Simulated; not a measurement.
## Metal on semiconductor: SiC/WS2/Mg

Aim: where the metal's Fermi level sits in the semiconductor's gap in SiC/WS2/Mg, and what the stack passes. The semiconductor is SiC zinc blende(111), undoped, with its far face capped by hydrogen, and the metal is Mg hcp(0001), with WS2 2H layers between them (two layers in the relaxed core). After relaxation the nearest pair at the metal is Mg–S at 2.67 Å, along the normal. The common net has a side of 3.097 Å, which strains the semiconductor by +0.0 %, the layer between by -2.3 % and the metal by -2.9 %, against typed lattice constants near PBE's. The first steps treat the bulk crystals alone.

Method: PBE+D3(BJ) DFT, plane waves, PAW files, in the first sound run; inputs show where later runs differ.

**1. Set-up**

The structure is cubic, space group F-43m (No. 216). The conventional cell has a = 4.380 Å, b = 4.380 Å, c = 4.380 Å, α = 90.00°, β = 90.00°, γ = 90.00°. Si has 4 C at 1.90 Å nearest. C has 4 Si at 1.90 Å nearest. Farther neighbours are not listed.

**2. Layer spacing of the electrode, 6 atoms, electrode SiC zinc blende(111)**

The electrode is held to the junction's net and relaxed along the normal; its spacing is used for the ideal lead layers.

input.yaml

```yaml
crystal:
  lattice:
    - [3.097, 0.0, 0.0]
    - [-1.5485, 2.6820806755, 0.0]
    - [0.0, 0.0, 7.5866014998]
  atoms:
    - { symbol: Si, position: [0.0, 0.0, 0.0] }
    - { symbol: C, position: [0.0, 0.0, 0.25] }
    - { symbol: Si, position: [0.3333333333, 0.6666666667, 0.3333333333] }
    - { symbol: C, position: [0.3333333333, 0.6666666667, 0.5833333333] }
    - { symbol: Si, position: [0.6666666667, 0.3333333333, 0.6666666667] }
    - { symbol: C, position: [0.6666666667, 0.3333333333, 0.9166666667] }
kpoints:
  mp_grid: { grid: [12, 12, 4] }
scf:
  occupations: { method: fermi_dirac, width: 0.1 }
  max_iter: 150
hamiltonian:
  xc: pbe
  dispersion: d3bj
relax:
  f_tol: 0.01
  max_steps: 40
  cell: { fix: [a, b, angles] }
```

Started as:

```bash
$ dft run input.yaml --threads 4 --pin off --max-ram 12288MiB --backend cpu --events-out ev --progress --plain --runs-dir out
```

Numbers of over 12 decimals in the logs are rounded to 6 here.

Log:

```text
Engine: dft, x86_64-unknown-linux-gnu
Pseudopotentials: kind: paw
Pseudopotential: Si, paw, valence charge 4, recommended cutoff 420 eV (normal), Si.paw
Pseudopotential: C, paw, valence charge 4, recommended cutoff 420 eV (normal), C.paw
Functional definition: PBE
  parameter kappa = 0.804
  parameter beta = 0.066725
  exchange = pbe_x(kappa = kappa, mu = beta*pi^2/3)
  correlation = pbe_c(beta = beta)
Crystal: 6 atoms, lattice volume = 63.017 Å³
Basis set: ecut = 420 eV, 1225 PW (Γ), exchange–correlation on 48×48×108 points (8 copies of the dense FFT grid, shifted against one another)
Bands: 18, of which v1, the nominal top of the filled ones, is band 12 counted from 1 (11 counted from 0)
Symmetry: 18 space group operations
Space group: R3m (ITA 160), of the structure as read, at distance tolerance 4.0e-5 Å
k-points: 69 of 576 (time reversal used)
Non-local potential: Si, projectors of the file, l = 0: 2, l = 1: 2, l = 2: 2
Non-local potential: C, projectors of the file, l = 0: 2, l = 1: 2, l = 2: 1
PAW form: soft (Blöchl's): semilocal exchange-correlation on the pseudo side does not see the compensation charge
PAW one-centre angular grid: Si, 110 points (default); XC on 64 Gauss nodes
PAW one-centre angular grid: C, 110 points (default); XC on 64 Gauss nodes
Initial density: superposition of atomic densities (neutral atoms: chi_scale 0, normalization atom), corrected by the library's trained network
Initial wavefunctions: pseudopotential atomic-orbital guess
Functional: x = pbe(κ = 0.804, μ = 0.219515), c = pbe(β = 0.066725)
SCF iter   1: F=—  HF=-2663.260620 eV  |F-HF|=—  |Δ(HF+E_count)|=         —  Δρ=2.38e-3  dr2=3.80e-3  ethr=1.77e-3  ⟨swp⟩=5.7  Hψ=7146  notcnv=0
preconditioner: auto → none  [insulator: Δε(μ)=1.348 eV  Ē_g=11.854 eV  σ=0.100 eV  W_gap=1.00  n_scr=4 (ndim 8)  ℏωp=22.9 eV  f_vac=0.000  D(μ)=0.00/eV (n_scr^D=0)  ε∞_Penn≈4.7]
SCF iter   2: F=—  HF=-2663.260552 eV  |F-HF|=—  |Δ(HF+E_count)|=   6.75e-5  Δρ=5.54e-4  dr2=5.85e-5  ethr=1.58e-5  ⟨swp⟩=2.3  Hψ=2588  notcnv=0
SCF iter   3: F=—  HF=-2663.260716 eV  |F-HF|=—  |Δ(HF+E_count)|=   1.64e-4  Δρ=2.58e-4  dr2=1.20e-5  ethr=2.44e-7  ⟨swp⟩=2.8  Hψ=1980  notcnv=0
iter 4 did not close the SCF: its close was put off for the readings that it lacked (scf_convergence_deferred on its scf_iter line)
SCF iter   4: F=-2663.260763 eV  HF=-2663.260762 eV  |F-HF|=1.88e-7  |Δ(HF+E_count)|=   4.61e-5  Δρ=1.36e-5  dr2=5.17e-8  ethr=5.01e-8  ⟨swp⟩=2.0  Hψ=1946  notcnv=0
iter 5 did not close the SCF: its close was put off for the readings that it lacked (scf_convergence_deferred on its scf_iter line)
SCF iter   5: F=-2663.260763 eV  HF=-2663.260763 eV  |F-HF|=7.41e-10  |Δ(HF+E_count)|=   2.12e-7  Δρ=1.49e-6  dr2=9.24e-10  ethr=2.16e-10  ⟨swp⟩=2.0  Hψ=1968  notcnv=0
SCF iter   6: F=-2663.260763 eV  HF=-2663.260763 eV  |F-HF|=2.82e-11  |Δ(HF+E_count)|=  8.76e-10  Δρ=2.40e-7  dr2=2.15e-11  ethr=3.85e-12  ⟨swp⟩=1.4  Hψ=3466  notcnv=0
SCF 1 converged in 6 iterations: F = -2663.260763 eV  dr2 = 2.15e-11
  greatest PAW one-centre occupation: 0.643 electrons in one spin orbital (limit 2), on the C atom at site 5 (counted from 0), in its partial waves of l = 0
relax step   1: F+E_penalty+E_count = -2663.26076253 eV  Δ(F+E_penalty+E_count) = +0.000e0 eV  max|allowed force component| = 5.993e-4 eV/Å  Δτ_max = 0.0000 Å  P = -4.555 GPa  Ω = 63.017 Å³  fix = [a, b, alpha, beta, gamma]  reactions: a -4.542, b -4.542 GPa  (6 SCF iters, dr2 threshold 1.00e-7 eV, accepted)
Crystal: 6 atoms, lattice volume = 62.565 Å³
Basis set: ecut = 420 eV, 1213 PW (Γ), exchange–correlation on 48×48×108 points (8 copies of the dense FFT grid, shifted against one another)
Initial density: handed on by an earlier stage of this run
Initial wavefunctions: those handed on with the density
iter 1 solved again at ethr=1.15e-5 eV; its pass at ethr=3.10e-3 eV (dr2=2.77e-3 eV) is discarded
SCF iter   1: F=—  HF=-2663.269685 eV  |F-HF|=—  |Δ(HF+E_count)|=         —  Δρ=2.01e-3  dr2=2.86e-3  ethr=1.15e-5  ⟨swp⟩=2.8  Hψ=7187  notcnv=0
preconditioner: auto → none  [insulator: Δε(μ)=1.332 eV  Ē_g=11.925 eV  σ=0.100 eV  W_gap=1.00  n_scr=4 (ndim 8)  ℏωp=23.0 eV  f_vac=0.000  D(μ)=0.00/eV (n_scr^D=0)  ε∞_Penn≈4.7]
SCF iter   2: F=—  HF=-2663.268825 eV  |F-HF|=—  |Δ(HF+E_count)|=   8.60e-4  Δρ=4.85e-4  dr2=1.13e-4  ethr=1.15e-5  ⟨swp⟩=2.1  Hψ=1886  notcnv=0
SCF iter   3: F=—  HF=-2663.268824 eV  |F-HF|=—  |Δ(HF+E_count)|=   1.59e-6  Δρ=1.54e-4  dr2=7.55e-6  ethr=4.73e-7  ⟨swp⟩=2.2  Hψ=2070  notcnv=0
iter 4 did not close the SCF: its close was put off for the readings that it lacked (scf_convergence_deferred on its scf_iter line)
SCF iter   4: F=-2663.268825 eV  HF=-2663.268825 eV  |F-HF|=1.08e-7  |Δ(HF+E_count)|=   1.43e-6  Δρ=2.11e-5  dr2=1.06e-7  ethr=3.15e-8  ⟨swp⟩=2.0  Hψ=2070  notcnv=0
iter 5 did not close the SCF: its close was put off for the readings that it lacked (scf_convergence_deferred on its scf_iter line)
SCF iter   5: F=-2663.268825 eV  HF=-2663.268825 eV  |F-HF|=1.18e-9  |Δ(HF+E_count)|=   1.19e-7  Δρ=1.90e-6  dr2=1.08e-9  ethr=4.43e-10  ⟨swp⟩=2.5  Hψ=2038  notcnv=0
SCF iter   6: F=-2663.268825 eV  HF=-2663.268825 eV  |F-HF|=1.32e-11  |Δ(HF+E_count)|=   1.38e-9  Δρ=1.92e-7  dr2=9.18e-12  ethr=4.48e-12  ⟨swp⟩=1.0  Hψ=3506  notcnv=0
SCF 2 converged in 6 iterations: F = -2663.268825 eV  dr2 = 9.18e-12
  greatest PAW one-centre occupation: 0.644 electrons in one spin orbital (limit 2), on the C atom at site 5 (counted from 0), in its partial waves of l = 0
relax step   2: F+E_penalty+E_count = -2663.26882530 eV  Δ(F+E_penalty+E_count) = -8.063e-3 eV  max|allowed force component| = 5.768e-2 eV/Å  Δτ_max = 0.0033 Å  P = -3.047 GPa  Ω = 62.565 Å³  energy of the carried Pulay correction = +8.085e-4 eV  fix = [a, b, alpha, beta, gamma]  reactions: a -4.094, b -4.094 GPa  (6 SCF iters, dr2 threshold 6.00e-7 eV, accepted)
Crystal: 6 atoms, lattice volume = 62.492 Å³
iter 1 solved again at ethr=3.71e-7 eV; its pass at ethr=3.10e-3 eV (dr2=8.91e-5 eV) is discarded
SCF iter   1: F=—  HF=-2663.269323 eV  |F-HF|=—  |Δ(HF+E_count)|=         —  Δρ=3.84e-4  dr2=9.75e-5  ethr=3.71e-7  ⟨swp⟩=2.8  Hψ=6920  notcnv=0
preconditioner: auto → none  [insulator: Δε(μ)=1.306 eV  Ē_g=11.926 eV  σ=0.100 eV  W_gap=1.00  n_scr=4 (ndim 8)  ℏωp=23.0 eV  f_vac=0.000  D(μ)=0.00/eV (n_scr^D=0)  ε∞_Penn≈4.7]
SCF iter   2: F=—  HF=-2663.269301 eV  |F-HF|=—  |Δ(HF+E_count)|=   2.19e-5  Δρ=9.94e-5  dr2=4.61e-6  ethr=3.71e-7  ⟨swp⟩=2.1  Hψ=1891  notcnv=0
iter 3 did not close the SCF: its close was put off for the readings that it lacked (scf_convergence_deferred on its scf_iter line)
SCF iter   3: F=-2663.269300 eV  HF=-2663.269300 eV  |F-HF|=9.92e-9  |Δ(HF+E_count)|=   1.41e-6  Δρ=2.48e-5  dr2=1.96e-7  ethr=1.92e-8  ⟨swp⟩=2.7  Hψ=2085  notcnv=0
iter 4 did not close the SCF: its close was put off for the readings that it lacked (scf_convergence_deferred on its scf_iter line)
SCF iter   4: F=-2663.269300 eV  HF=-2663.269300 eV  |F-HF|=3.39e-9  |Δ(HF+E_count)|=   3.66e-9  Δρ=4.71e-6  dr2=5.79e-9  ethr=8.15e-10  ⟨swp⟩=2.1  Hψ=2074  notcnv=0
iter 5 did not close the SCF: its close was put off for the readings that it lacked (scf_convergence_deferred on its scf_iter line)
SCF iter   5: F=-2663.269300 eV  HF=-2663.269300 eV  |F-HF|=1.11e-10  |Δ(HF+E_count)|=   3.74e-9  Δρ=5.50e-7  dr2=9.88e-11  ethr=2.41e-11  ⟨swp⟩=2.9  Hψ=2192  notcnv=0
SCF iter   6: F=-2663.269300 eV  HF=-2663.269300 eV  |F-HF|=2.27e-12  |Δ(HF+E_count)|=  1.28e-10  Δρ=8.88e-8  dr2=2.14e-12  ethr=1.00e-12  ⟨swp⟩=1.0  Hψ=3585  notcnv=0
SCF 3 converged in 6 iterations: F = -2663.269300 eV  dr2 = 2.14e-12
relax step   3: F+E_penalty+E_count = -2663.26929957 eV  Δ(F+E_penalty+E_count) = -4.743e-4 eV  max|allowed force component| = 3.655e-2 eV/Å  Δτ_max = 0.0003 Å  P = -2.797 GPa  Ω = 62.492 Å³  energy of the carried Pulay correction = +9.389e-4 eV  fix = [a, b, alpha, beta, gamma]  reactions: a -4.074, b -4.074 GPa  (6 SCF iters, dr2 threshold 6.00e-7 eV, accepted)
[...]
relax step   4: F+E_penalty+E_count = -2663.26942675 eV  Δ(F+E_penalty+E_count) = -1.272e-4 eV  max|allowed force component| = 3.364e-5 eV/Å  Δτ_max = 0.0009 Å  P = -2.755 GPa  Ω = 62.481 Å³  energy of the carried Pulay correction = +9.581e-4 eV  fix = [a, b, alpha, beta, gamma]  reactions: a -4.132, b -4.132 GPa  (6 SCF iters, dr2 threshold 1.46e-7 eV, accepted)
Initial wavefunctions: pseudopotential atomic-orbital guess (no wavefunctions were taken with the density)
iter 1 solved again at ethr=7.85e-8 eV; its pass at ethr=3.10e-3 eV (dr2=1.88e-5 eV) is discarded
SCF iter   1: F=—  HF=-2663.268558 eV  |F-HF|=—  |Δ(HF+E_count)|=         —  Δρ=4.28e-5  dr2=1.56e-7  ethr=7.85e-8  ⟨swp⟩=3.0  Hψ=10467  notcnv=0
preconditioner: auto → none  [insulator: Δε(μ)=1.310 eV  Ē_g=11.926 eV  σ=0.100 eV  W_gap=1.00  n_scr=4 (ndim 8)  ℏωp=23.0 eV  f_vac=0.000  D(μ)=0.00/eV (n_scr^D=0)  ε∞_Penn≈4.7]
SCF iter   2: F=—  HF=-2663.268567 eV  |F-HF|=—  |Δ(HF+E_count)|=   8.76e-6  Δρ=2.16e-5  dr2=3.44e-8  ethr=6.49e-10  ⟨swp⟩=2.0  Hψ=2062  notcnv=0
SCF iter   3: F=—  HF=-2663.268567 eV  |F-HF|=—  |Δ(HF+E_count)|=   1.42e-7  Δρ=3.02e-6  dr2=1.10e-9  ethr=1.43e-10  ⟨swp⟩=2.0  Hψ=2041  notcnv=0
SCF iter   4: F=—  HF=-2663.268567 eV  |F-HF|=—  |Δ(HF+E_count)|=   2.62e-9  Δρ=5.22e-7  dr2=6.34e-11  ethr=4.59e-12  ⟨swp⟩=2.2  Hψ=1993  notcnv=0
iter 5 did not close the SCF: its close was put off for the readings that it lacked (scf_convergence_deferred on its scf_iter line)
SCF iter   5: F=-2663.268567 eV  HF=-2663.268567 eV  |F-HF|=4.55e-13  |Δ(HF+E_count)|=  3.59e-11  Δρ=9.52e-8  dr2=2.09e-12  ethr=1.00e-12  ⟨swp⟩=1.0  Hψ=1242  notcnv=0
SCF iter   6: F=-2663.268567 eV  HF=-2663.268567 eV  |F-HF|=9.09e-13  |Δ(HF+E_count)|=  2.73e-12  Δρ=1.43e-8  dr2=3.92e-14  ethr=1.00e-12  ⟨swp⟩=2.3  Hψ=3641  notcnv=0
SCF 5 converged in 6 iterations: F = -2663.268567 eV  dr2 = 3.92e-14
relax step   5: F+E_penalty+E_count = -2663.26856672 eV  Δ(F+E_penalty+E_count) = +8.600e-4 eV  max|allowed force component| = 2.372e-5 eV/Å  Δτ_max = 0.0000 Å  P = -2.779 GPa  Ω = 62.481 Å³  fix = [a, b, alpha, beta, gamma]  reactions: a -4.147, b -4.147 GPa  stress off target by 4.38e-2 GPa on what of the cell is left free  SCF on the basis re-selected at this cell (its energy is not comparable with the rows above)  (6 SCF iters)
basis re-selected at this cell: Δ(F+E_penalty+E_count) = +8.600e-4 eV, ΔP = -0.024 GPa vs the last step (what re-selecting the basis moved, of the pressure what is left beyond the Pulay correction that the steps carried, after the strain that the cell walked since its last selection, with what the two solves' SCF thresholds leave and, on support functions, any second-order correction that the steps lacked; it is no m [...]
SCF converged after 6 iterations
Free energy (F): -2663.268567 eV
Harris-Foulkes:  -2663.268567 eV  (|F-HF|=9.09e-13)
Internal energy: -2663.268509 eV  (E = F + TS)
E sigma→0 (E₀):  -2663.268538 eV
Entropy (-TS):   -0.000058 eV (-0.010 meV/atom)
Fermi energy:    10.176135 eV
--- Per-component energies (eV) ---
  E_band       = 84.528992
  E_kinetic    = 406.109928
  E_local      = -314.411679  (includes V_loc(G=0)·N_el)
  E_nonlocal   = 155.304386
  E_hartree    = 96.363201
  E_xc         = -316.159897
  E_vxc        = -327.654188  (∫ρ·V_xc dr)
  E_paw        = -1836.181370  (= ΣΔE_a)
  E_vpaw       = -27.545893  (= ΣTr[D̂ρ^β])
  E_aug_tail   = 0.000035  (compensation charges beyond the density's cutoff)
  E_ewald      = -852.497801
  E_disp       = -1.795312  (pairwise vdW)
  E_smearing   = -0.000058  (= −TS)
  E_closure    = 0.000000  (closes the sum)
  Σ components = -2663.268567   (vs F -2663.268567, Δ=0.00e0)
--- Forces (eV/Å), atoms counted from 1 ---
  atom   1  Si    -0.00000000     0.00000000     0.00002386
  atom   2  C      0.00000000    -0.00000000    -0.00002359
  atom   3  Si    -0.00000000     0.00000000     0.00002386
  atom   4  C      0.00000000    -0.00000000    -0.00002359
  atom   5  Si     0.00000000     0.00000000     0.00002386
  atom   6  C      0.00000000    -0.00000000    -0.00002359
  max |Σ_I F_I| component: 8.15e-7 eV/Å
--- Stress (GPa, compression-positive) ---
       -4.146619      -0.000000      -0.000000
        0.000000      -4.146619       0.000000
       -0.000000       0.000000      -0.043770
  P = ⅓ Tr σ = -2.7790 GPa (-27.790 kbar)
--- Relaxed structure (4 steps of the walk, 4 accepted, 1 SCFs on fresh bases) ---
  F+E_penalty+E_count = -2663.26856672 eV   max|allowed force component| = 2.372e-5 eV/Å   (the final SCF, on the basis selected at the relaxed cell)
  cell:  # Å, volume = 62.4813 Å³
    - [3.097000, 0, 0]
    - [-1.548500, 2.682081, 0]
    - [0, 0, 7.522069]
  atoms:
    - { symbol: Si, position: [-1.025446315138081e-19, 0, -0.000279886] }
    - { symbol: C, position: [1.0254463151380812e-19, 0, 0.250280] }
    - { symbol: Si, position: [0.333333, 0.666667, 0.333053] }
    - { symbol: C, position: [0.333333, 0.666667, 0.583613] }
    - { symbol: Si, position: [0.666667, 0.333333, 0.666387] }
    - { symbol: C, position: [0.666667, 0.333333, 0.916947] }
```

Run time: 5.4 s. Hardware: 4 threads of Intel Xeon 6975P-C (Granite Rapids), shared host; peak memory 0.51 GiB; 17 s of CPU time.

Step by step:

| step | energy less that of the first step (eV) | largest force component (eV/Å) | pressure (GPa) | volume (Å³) |
| --- | --- | --- | --- | --- |
| 1 | 0.0000 | 0.0006 | -4.55 | 63.02 |
| 2 | -0.0081 | 0.0577 | -3.05 | 62.56 |
| 3 | -0.0085 | 0.0365 | -2.80 | 62.49 |
| 4 | -0.0087 | 0.0000 | -2.76 | 62.48 |
| 5* | -0.0078 | 0.0000 | -2.78 | 62.48 |

Relaxation steps marked * repeat the geometry before them on a plane-wave basis chosen anew for their cell, so energy and pressure can jump there.

Forces are held to the 18 operations that the run works with; a distortion that breaks them can't arise in this run.

| cell as run | before | after | change |
| --- | --- | --- | --- |
| a (Å) | 3.097 | 3.097 | -0.0 % |
| b (Å) | 3.097 | 3.097 | -0.0 % |
| c (Å) | 7.587 | 7.522 | -0.9 % |
| volume (Å³/atom) | 10.50 | 10.41 | -0.9 % |

Final coordinates:

```cif
data_structure
_symmetry_space_group_name_H-M 'P 1'
_symmetry_Int_Tables_number 1
_cell_length_a 3.0970
_cell_length_b 3.0970
_cell_length_c 7.5221
_cell_angle_alpha 90.000
_cell_angle_beta 90.000
_cell_angle_gamma 120.000
_cell_volume 62.48
loop_
_atom_site_label
_atom_site_type_symbol
_atom_site_fract_x
_atom_site_fract_y
_atom_site_fract_z
_atom_site_occupancy
Si1 Si 0.00000 0.00000 0.99972 1
C2 C 0.00000 0.00000 0.25028 1
Si3 Si 0.33333 0.66667 0.33305 1
C4 C 0.33333 0.66667 0.58361 1
Si5 Si 0.66667 0.33333 0.66639 1
C6 C 0.66667 0.33333 0.91695 1
```

Numbers from this step:

```yaml
free_energy: -2663.2686 eV
fermi_energy: 10.18 eV
pressure: -2.779 GPa
```

The relaxation ends with a largest force component of 2.4e-5 eV/Å.

(Continued in part 2 of 5.)

[Logs are printed without paths, hosts, clocks, repeated set-up lines and the standing remarks that a program may print on its own settings, such as how far it seeks lower states.]

[Hosts, paths, dates, database ids (printed as entryN), source tags and the programs' standing remarks are cut or masked in the printed files.]
